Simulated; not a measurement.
# Band gap of MoSTe/MoSTe (bilayer of trigonal-prismatic sheets) from density functionals to GW, part 2 of 2

Which level of theory is worth its cost for the gap of MoSTe/MoSTe (bilayer of trigonal-prismatic sheets)?

Density functionals, hybrids and G0W0, plane waves, PAW. Known limits of the many-body steps: not at the basis limit; coarse mesh for a sheet; no spin-orbit coupling.

So far. Step 3 (PBE+SOC on the 6×6×1 mesh): The gap is that of PBE. Step 4 (HSE06 on the 6×6×1 mesh): The gap stands +0.45 eV against PBE.

In doubt: masses and optical values from hybrid runs of this build are listed as unsure (step 6), which bears on the screening that GW takes from such a start.

**5. G0W0@PBE, 6×6×1 mesh, 617 empty bands, screening to 75 eV, PAW set soft_1 files**

Now the one-shot GW correction: screening in the RPA, then the self-energy of the levels asked for. This step takes PAW set soft_1 files.

This step: G0W0 on PBE, plane waves, PAW; PAW set soft_1.

input.yaml

```yaml
crystal:
  lattice:
    - [3.3255730885, 0.0, 0.0]
    - [-1.6627865443, 2.8800307768, 0.0]
    - [0.0, 0.0, 43.7]
  atoms:
    - { symbol: Mo, position: [0.3333333333, 0.6666666667, 0.4264912392] }
    - { symbol: S, position: [0.6666666667, 0.3333333333, 0.460264441] }
    - { symbol: Te, position: [0.6666666667, 0.3333333333, 0.3827576964] }
    - { symbol: Mo, position: [0.3333333333, 0.6666666667, 0.5735087608] }
    - { symbol: S, position: [0.6666666667, 0.3333333333, 0.539735559] }
    - { symbol: Te, position: [0.6666666667, 0.3333333333, 0.6172423036] }
  periodic: [true, true, false]
kpoints:
  mp_grid: { grid: [6, 6, 1] }
hamiltonian:
  xc: pbe
  pseudopotentials: { kind: paw, paw: { folder: soft_1 } }
scf:
  occupations: { method: fixed }
  convergence: { dr2_threshold: 1.0e-10 }
gw:
  n_empty_bands: 617
  ecut_chi: 75.0
  qp_bands: [v2, c2]
  qp_kpoints: band_edges
  screening: { model: contour_deformation }
```

Started as:

```
dft run input.yaml --threads 8 --pin off --max-ram 17510MiB --backend cpu --events-out ev --progress --plain --runs-dir out
```

Numbers of over 12 decimals in the logs are rounded to 6 here.

Log:

```text
[...]
Crystal: 6 atoms, lattice volume = 418.548 Å³
Basis set: ecut = 420 eV, 8295 PW (Γ)
Bands: 44, of which v1, the nominal top of the filled ones, is band 36 counted from 1 (35 counted from 0)
Symmetry: 12 space group operations
[...]
k-points: 7 of 36 (time reversal used)
[...]
1    38     -2.4280   -13.0375    -3.7365   -17.2566  0.7223    -1.9375    -1.9455  root
[...]
6    35     -4.7539   -18.3451     0.4700   -17.9806  0.7111    -4.6485    -4.6482  root
     6    36     -4.7444   -18.3560     0.4598   -18.0061  0.7115    -4.6348    -4.6345  root
     6    37     -3.2366   -15.6401    -3.7723   -20.0369  0.7026    -2.5990    -2.6120  root
     6    38     -3.2356   -15.6485    -3.7688   -20.0421  0.7026    -2.5978    -2.6108  root
[key lines of the parts left out:]
SCF converged after 14 iterations
Free energy (F): -25679.331006 eV
Fermi energy:    -3.852060 eV
```

It took 8.5 min on 8 threads of Arm Neoverse V1, shared host; peak memory 13 GiB.

Numbers from this step:

- bands summed: 653
- plane waves in the screening matrix: 643
- G0W0 gap on the mesh: 0.9860 eV
- k of the valence top: 0, 0, 0
- k of the conduction bottom: 0.1667, 0.1667, 0
- starting gap on the mesh: 0.5629 eV
- least direct G0W0 gap on the computed points: 1.924 eV

The gap on the mesh goes from 0.56 eV to 0.99 eV, a correction of +0.42 eV. Between the two edge states, bare exchange in place of the xc potential would open the gap by 4.60 eV, and correlation takes back 4.18 eV. The start differs from the 0.52 eV found before because this mesh misses an edge.

**6. G0W0@HSE06, 6×6×1 mesh, 286 empty bands, screening to 45 eV, PAW set soft_1 files**

The same correction from a different start measures what one shot leaves open. Bands and cutoff are not those of the step before, so part of the change comes from them.

This step: G0W0 on HSE06, plane waves, PAW; PAW set soft_1.

input.yaml, as its differences from that of step 5:

```diff
@@ -16,3 +16,3 @@
 hamiltonian:
-  xc: pbe
+  xc: hse06
   pseudopotentials: { kind: paw, paw: { folder: soft_1 } }
@@ -20,6 +20,5 @@
   occupations: { method: fixed }
-  convergence: { dr2_threshold: 1.0e-10 }
 gw:
-  n_empty_bands: 617
-  ecut_chi: 75.0
+  n_empty_bands: 286
+  ecut_chi: 45
   qp_bands: [v2, c2]
```

Log:

```text
[...]
Crystal: 6 atoms, lattice volume = 418.548 Å³
Basis set: ecut = 420 eV, 8295 PW (Γ)
Bands: 44, of which v1, the nominal top of the filled ones, is band 36 counted from 1 (35 counted from 0)
Symmetry: 12 space group operations
[...]
k-points: 7 of 36 (time reversal used)
[...]
1    37     -2.2937   -12.5774    -3.2722   -16.4347  0.7591    -1.6987    -1.7086  root
     1    38     -2.1916   -12.7743    -3.3096   -16.7071  0.7589    -1.5570    -1.5684  root
[...]
6    35     -5.0806   -18.2236     0.6871   -18.0263  0.7475    -4.5943    -4.5908  root
     6    36     -5.0684   -18.2411     0.6789   -18.0559  0.7477    -4.5782    -4.5747  root
     6    37     -3.0991   -15.4374    -3.3105   -19.5115  0.7411    -2.3217    -2.3355  root
     6    38     -3.0982   -15.4446    -3.3082   -19.5165  0.7411    -2.3206    -2.3344  root
[key lines of the parts left out:]
Free energy (F): -25693.122251 eV
Fermi energy:    -4.168613 eV
```

It took 5.9 min on 8 threads; peak memory 10 GiB.

This step gave:

| Property | Result |
| --- | --- |
| bands summed | 322 |
| plane waves in the screening matrix | 269 |
| G0W0 gap on the mesh | 1.146 eV |
| k of the valence top | 0, 0, 0 |
| k of the conduction bottom | 0.1667, 0.1667, 0 |
| starting gap on the mesh | 1.030 eV |
| least direct G0W0 gap on the computed points | 2.130 eV |

Against the run with 6×6×1 mesh, 617 empty bands, screening to 75 eV, PAW set soft_1 files on PBE, the gap moves by +0.16 eV, while the start moved by +0.47 eV.

**7. All levels together**

Times are wall times on 8 threads of Arm Neoverse V1, shared host, good to a factor of about two. G0W0 rows are gaps on the mesh, lowered by the amount that the mesh misses the start's edges, a rough step that assumes the same correction there, and left as they are where G0W0 moved an edge. Each GW time includes its own self-consistent start, and the row with a band path holds that path's cost.

| level | mesh | empty bands, cutoff | gap (eV) | least direct gap (eV) | time |
| --- | --- | --- | --- | --- | --- |
| PBE | 6×6×1 | - | 0.52 | 1.45 | 6.7 s |
| PBE+SOC | 6×6×1 | - | 0.52 | 1.39 | 25 s |
| HSE06 | 6×6×1 | - | 0.98 | 1.97 | 88 s |
| G0W0@PBE | 6×6×1 | 617, 75 eV | 0.95 | - | 8.5 min |
| G0W0@HSE06 | 6×6×1 | 286, 45 eV | 1.09 | - | 5.9 min |

**8. Outcome**

| Quantity | Value |
| --- | --- |
| PBE | 0.52 eV |
| PBE+SOC | 0.52 eV |
| HSE06 | 0.98 eV |
| G0W0@PBE | 0.95 eV (653 bands) |
| G0W0@HSE06 | 1.09 eV (322 bands) |
| how G0W0 is read | gap on the mesh, lowered by the amount that the mesh misses the start's edges, a rough step that assumes the same correction there |
| known limits | not at the basis limit; coarse mesh for a sheet; no spin-orbit coupling |

What this shows: The lowest rung within 0.25 eV of G0W0@PBE is HSE06 (0.98 eV). Of the functionals, HSE06 lies nearest G0W0@PBE (+0.03 eV), at 0.17 times its time. The G0W0 values span 0.15 eV over their starting points, which themselves span 0.45 eV; the highest and lowest are at different counts of bands, so the spread is not like for like. Spin-orbit coupling changes the PBE gap by +0.0002 eV; only rows marked SOC hold it. The G0W0 rows differ in bands and cutoff, so their differences hold a basis part of either sign. Bands and cutoff are finite, so the gap is not at the basis limit. The miss can reach some tenths of an eV and take either sign; the mesh is an error of its own. The mesh in the plane is coarse for a sheet; gap and any exciton binding can still move on denser ones.

[Paths, hosts, dates, memory and timing lines, banners, echoed tables and standing remarks are left out of the program output.]

[Logs are printed without paths, hosts, clocks, repeated set-up lines and the standing remarks that a program may print on its own settings, such as how far it seeks lower states.]

[Runs of the session that timed out or met a known fault of the program may be left out.]

[Cells called generated may have been cut or substituted from an entry of the Crystallography Open Database or the Materials Project.]

[Hosts, paths, dates, database ids (printed as entryN), source tags and the programs' standing remarks are cut or masked in the printed files.]
